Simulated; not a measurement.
# A breaking trace: 3-atom Pt bridge, between Pt (111) faces with pyramids, part 7 of 7

Aim: conductance and force as the electrodes are drawn apart.

DFT PBE, plane waves, PAW; relaxation of a junction, electrodes held but for their tips (the session's first sound run).

So far, conductance of the junction (G₀): step 3 (the open system, displacement 0 Å) 1.54; step 7 (displacement 0.6 Å) 0.113; step 11 (displacement 1.2 Å) 0.0274; step 13 (displacement 1.5 Å) 0.0133; step 15 (displacement 1.9 Å) 0.00508.

## Step 18: The open system, box 32.8 Å, displacement 2.4 Å

This step: DFT PBE, plane waves, PAW; transmission of a junction between electrodes.

The transmission is computed for this geometry in the same way.

Contents of input.yaml:

```yaml
crystal:
  lattice:
    - [8.4216417639, 0.0, 0.0]
    - [4.210820882, 7.2933557091, 0.0]
    - [0.0, 0.0, 32.8138039552]
  atoms:
    - { symbol: Pt, position: [0.722222222, 0.722222222, 0.0] }
    - { symbol: Pt, position: [0.722222222, 0.055555556, 0.0] }
    - { symbol: Pt, position: [0.722222222, 0.388888889, 0.0] }
    - { symbol: Pt, position: [0.055555556, 0.722222222, 0.0] }
    - { symbol: Pt, position: [0.055555556, 0.055555556, 0.0] }
    - { symbol: Pt, position: [0.055555555, 0.388888889, 0.0] }
    - { symbol: Pt, position: [0.388888889, 0.722222222, 0.0] }
    - { symbol: Pt, position: [0.388888889, 0.055555556, 0.0] }
    - { symbol: Pt, position: [0.388888889, 0.388888889, 0.0] }
    - { symbol: Pt, position: [0.833333334, 0.833333333, 0.069851107] }
    - { symbol: Pt, position: [0.833333333, 0.166666667, 0.069851107] }
    - { symbol: Pt, position: [0.833333333, 0.5, 0.069851107] }
    - { symbol: Pt, position: [0.166666667, 0.833333333, 0.069851107] }
    - { symbol: Pt, position: [0.166666667, 0.166666667, 0.069851107] }
    - { symbol: Pt, position: [0.166666667, 0.5, 0.069851107] }
    - { symbol: Pt, position: [0.5, 0.833333333, 0.069851107] }
    - { symbol: Pt, position: [0.5, 0.166666667, 0.069851107] }
    - { symbol: Pt, position: [0.5, 0.5, 0.069851107] }
    - { symbol: Pt, position: [0.944444444, 0.944444444, 0.139702216] }
    - { symbol: Pt, position: [0.944444444, 0.277777778, 0.139702216] }
    - { symbol: Pt, position: [0.944444444, 0.611111111, 0.139702216] }
    - { symbol: Pt, position: [0.277777778, 0.944444444, 0.139702216] }
    - { symbol: Pt, position: [0.277777778, 0.277777778, 0.139702216] }
    - { symbol: Pt, position: [0.277777778, 0.611111111, 0.139702216] }
    - { symbol: Pt, position: [0.611111111, 0.944444444, 0.139702216] }
    - { symbol: Pt, position: [0.611111111, 0.277777778, 0.139702216] }
    - { symbol: Pt, position: [0.611111111, 0.611111111, 0.139702216] }
    - { symbol: Pt, position: [0.3886180147, 0.3886033718, 0.20450615] }
    - { symbol: Pt, position: [0.7165531602, 0.3895151116, 0.2047607869] }
    - { symbol: Pt, position: [0.3894399472, 0.7168707096, 0.2047377249] }
    - { symbol: Pt, position: [0.4980229844, 0.498978461, 0.2665675602] }
    - { symbol: Pt, position: [0.4303188462, 0.4368686748, 0.3333832103] }
    - { symbol: Pt, position: [0.5135903782, 0.520184771, 0.394659408] }
    - { symbol: Pt, position: [0.4928952516, 0.5125232787, 0.4653769239] }
    - { symbol: Pt, position: [0.5000682586, 0.5000182524, 0.6655066885] }
    - { symbol: Pt, position: [0.6119449334, 0.6119622478, 0.7260833074] }
    - { symbol: Pt, position: [0.2762652889, 0.6118506152, 0.7260791119] }
    - { symbol: Pt, position: [0.6118543707, 0.2762426392, 0.7260817419] }
    - { symbol: Pt, position: [0.388888889, 0.388888889, 0.790446675] }
    - { symbol: Pt, position: [0.388888889, 0.722222222, 0.790446675] }
    - { symbol: Pt, position: [0.388888889, 0.055555556, 0.790446675] }
    - { symbol: Pt, position: [0.722222222, 0.388888889, 0.790446675] }
    - { symbol: Pt, position: [0.722222222, 0.722222222, 0.790446675] }
    - { symbol: Pt, position: [0.722222222, 0.055555556, 0.790446675] }
    - { symbol: Pt, position: [0.055555555, 0.388888889, 0.790446675] }
    - { symbol: Pt, position: [0.055555556, 0.722222222, 0.790446675] }
    - { symbol: Pt, position: [0.055555556, 0.055555556, 0.790446675] }
    - { symbol: Pt, position: [0.5, 0.5, 0.860297784] }
    - { symbol: Pt, position: [0.5, 0.833333333, 0.860297784] }
    - { symbol: Pt, position: [0.5, 0.166666667, 0.860297784] }
    - { symbol: Pt, position: [0.833333333, 0.5, 0.860297784] }
    - { symbol: Pt, position: [0.833333334, 0.833333333, 0.860297784] }
    - { symbol: Pt, position: [0.833333333, 0.166666667, 0.860297784] }
    - { symbol: Pt, position: [0.166666667, 0.5, 0.860297784] }
    - { symbol: Pt, position: [0.166666667, 0.833333333, 0.860297784] }
    - { symbol: Pt, position: [0.166666667, 0.166666667, 0.860297784] }
    - { symbol: Pt, position: [0.611111111, 0.611111111, 0.930148893] }
    - { symbol: Pt, position: [0.611111111, 0.944444444, 0.930148893] }
    - { symbol: Pt, position: [0.611111111, 0.277777778, 0.930148893] }
    - { symbol: Pt, position: [0.944444444, 0.611111111, 0.930148893] }
    - { symbol: Pt, position: [0.944444444, 0.944444444, 0.930148893] }
    - { symbol: Pt, position: [0.944444444, 0.277777778, 0.930148893] }
    - { symbol: Pt, position: [0.277777778, 0.611111111, 0.930148893] }
    - { symbol: Pt, position: [0.277777778, 0.944444444, 0.930148893] }
    - { symbol: Pt, position: [0.277777778, 0.277777778, 0.930148893] }
kpoints:
  mp_grid: { grid: [4, 4, 1] }
scf:
  occupations: { method: fermi_dirac, width: 0.1 }
hamiltonian:
  xc: pbe
output:
  transmission:
    leads: [[56, 0]]
    e_range: [-0.42, 0.42]
    de: 0.035
    kmesh: [4, 4]
  write_potential: true
  write_density: true
  volumetric_format: npy
```

Launch:

```bash
> dft run input.yaml --threads 16 --pin off --max-ram 61440MiB --backend cuda --events-out ev --progress --plain --runs-dir out --max-vram 78GiB
```

Numbers of over 12 decimals in the logs are rounded to 6 here.

Output:

```text
[...]
Crystal: 65 atoms, lattice volume = 2015.490 Å³
Basis set: ecut = 420 eV, 39415 PW (Γ)
Bands: 702, of which v1, the nominal top of the filled ones, is band 585 counted from 1 (584 counted from 0)
Symmetry: 1 space group operations
[...]
k-points: 10 of 16 (time reversal used)
[...]
transmission: 550 of 550 steps passed
[...]
SCF converged after 19 iterations
[...]
--- Transmission ---
  basis      : 547 plane waves across, 55 finite elements along
  points     : 10, standing for a mesh of 4 x 4
  on the GPU : 10 of these points
[...]
filled         : 25.1 meV over the level at which it is neutral
    channels       : 1.593750e1 a spin
[...]
junction   : crystal 0 to crystal 0, -0.45 to 30.07 Å
    transmission   : 1.709013e-3 a spin
[...]
resistance     : 5.1428e0 Ω µm² beyond half of each lead's own
```

Run time: 4.5 min. Hardware: 1 × NVIDIA GB200 with 16 threads of Arm Neoverse V2, shared host; peak memory 8.8 GiB.

The conductance is 0.00154 G₀. The conductance is 0.30 times that of the last run that gave one. The lead's Hamiltonian steps by 65.1 meV, which the program calls too much for a lead. The largest term of the program's error estimate is 505 %, from band edges of the leads and from resonances.

## Step 19: Side by side

Times are for 1 × NVIDIA GB200 with 16 threads of Arm Neoverse V2, shared host. The series side by side:

```
no.  displacement (Å)  conductance at 300 K (G₀)     time  memory (GiB)
  1                 0                      1.540  4.9 min           9.1
  2               0.3                      1.695  4.8 min           8.5
  3               0.6                     0.1129  4.6 min           8.9
  4               1.2                    0.02741  4.7 min           8.6
  5               1.5                    0.01332  4.7 min           9.0
  6               1.9                   0.005078  4.7 min           8.5
  7               2.4                   0.001541  4.5 min           8.8
```

The runs together. Table of transmission by energy, zero at the Fermi level:

```
energy (eV)     0   0.3     0.6      1.5      1.9      2.4
     -0.420  2.04  1.99  0.0933  0.00766  0.00264   7.8e-4
     -0.350  1.74  1.75  0.0168  0.00139   4.9e-4   1.4e-4
     -0.315  1.65  2.21  0.0170  0.00139   5.0e-4   1.4e-4
     -0.245  1.81  1.81  0.0208  0.00192   7.3e-4   2.2e-4
     -0.210  1.99  1.85  0.0150  0.00145   5.7e-4   1.8e-4
     -0.175  1.98  1.89  0.0173  0.00172   6.7e-4   2.1e-4
     -0.105  1.43  1.47  0.0776  0.00741  0.00272   8.1e-4
     -0.070  1.35  1.52   0.117   0.0116  0.00424  0.00124
      0.000  1.53  1.89   0.118   0.0144  0.00558  0.00171
      0.035  1.78  1.78   0.108   0.0132  0.00510  0.00155
      0.070  1.61  1.29   0.108   0.0135  0.00521  0.00158
      0.105  1.42  1.49   0.132   0.0168  0.00649  0.00195
      0.175  1.39  1.83   0.171   0.0216  0.00834  0.00251
      0.245  1.63  2.62   0.175   0.0227  0.00885  0.00271
      0.280  1.81  2.42   0.172   0.0226  0.00889  0.00275
      0.315  1.50  1.72   0.154   0.0203  0.00799  0.00249
      0.350  1.25  1.36   0.139   0.0183  0.00724  0.00227
      0.420  1.06  1.12   0.116   0.0152  0.00605  0.00192
```

## Step 20: Results

```
conductance at 0 Å                                              : 1.54 G₀
conductance at 0.3 Å                                            : 1.70 G₀
conductance at 0.6 Å                                            : 0.113 G₀
conductance at 1.2 Å                                            : 0.0274 G₀
conductance at 1.5 Å                                            : 0.0133 G₀
conductance at 1.9 Å                                            : 0.00508 G₀
conductance at 2.4 Å                                            : 0.00154 G₀
largest mean force between two steps, from the relaxed energies : 3.27 nN
```

**Reading.** Along the trace the conductance goes from 1.54 G₀ to 0.00154 G₀, with a maximum of 1.70 G₀ on the way. The mean force, from the relaxations' energies at zero smearing, peaks at 3.27 nN between 0 and 0.3 Å and falls to 0.00 nN by the last step, so the contact gives way after its peak and the current then tunnels. From the first step to the last, the distance that grows most is that between a tip atom and the bridge, from 2.58 to 6.57 Å. The largest force falls in the first interval, so the trace may begin past the contact's plateau. Only 11 atoms are free. On the relaxations' thin mesh such forces are good to some tenths of a nN. Each step is relaxed from the one before without thermal motion; a real trace also samples thermal rearrangements. Transport is coherent and elastic here: the atoms are frozen, so scattering by vibrations plays no part. The free region is short: held atoms still bear up to 1.2 eV/Å after a relaxation. Spin-orbit coupling is left out, which matters for the bands of heavy atoms. In 7 runs the program finds the step of the lead's Hamiltonian too large, so longer leads may change the transmission. One term of the program's error estimate for a conductance, of a junction or of the perfect wire, exceeds 1000 % in this session. A junction with open d shells ran without spin, and none was tried there; atoms at the junction may want a moment.

[Logs are printed without paths, hosts, clocks, repeated set-up lines and the standing remarks that a program may print on its own settings, such as how far it seeks lower states.]

[Hosts, paths, dates, database ids (printed as entryN), source tags and the programs' standing remarks are cut or masked in the printed files.]
